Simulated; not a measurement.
Entries from a set of simulations; values are calculated unless marked as measured.

```
! title: The 2H-TiCl2 monolayer under a gate
! method: plane-wave DFT, r2SCAN-D4, built-in PAW (and 2 further levels or steps)
! program: unnamed code
! settings of one run: cutoff 500 eV, 48×48×1 k-mesh, Fermi-Dirac occupations, smearing width 0.02585 eV, 1 layers, stack 2H-TiCl2 monolayer, gates one, above, added electrons 0, PAW set soft 2, distance from the layer to a gate 4 Å
! cost: 13 runs, 19 min in all on 4 threads of Arm Neoverse V1, shared host (the runs of this entry)
! notes: The program’s warnings: xc potential rough in thin density.
! gap with uncharged gates: 1.05 eV
! gate voltage at 11×10¹³ holes per cm²: -7.35 V
! Fermi level shift at 11×10¹³ holes per cm²: -0.63 eV
! gate voltage at 6×10¹³ electrons per cm²: +4.09 V
! Fermi level shift at 6×10¹³ electrons per cm²: +0.52 eV
! total capacitance near 9×10¹³ holes per cm²: 2.59 µF/cm²
! mean quantum capacitance near 3×10¹³ holes per cm²: 80 µF/cm²
CELL_PARAMETERS angstrom
3.25661 0.00000 0.00000
-1.62830 2.82031 0.00000
0.00000 0.00000 36.45921
ATOMIC_POSITIONS crystal
Cl 0.33333 0.66667 0.45667
Ti 0.00000 0.00000 0.50000
Cl 0.33333 0.66667 0.54333
```

[Logs are printed without paths, hosts, clocks, repeated set-up lines and the standing remarks that a program may print on its own settings, such as how far it seeks lower states.]

[Hosts, paths, dates, database ids (printed as entryN), source tags and the programs' standing remarks are cut or masked in the printed files.]

[Maps of the electrostatic potential energy from the program leave out the sawtooth potential of an applied field or a dipole correction, so their vacuum need not be flat; planar profiles and work functions include it.]
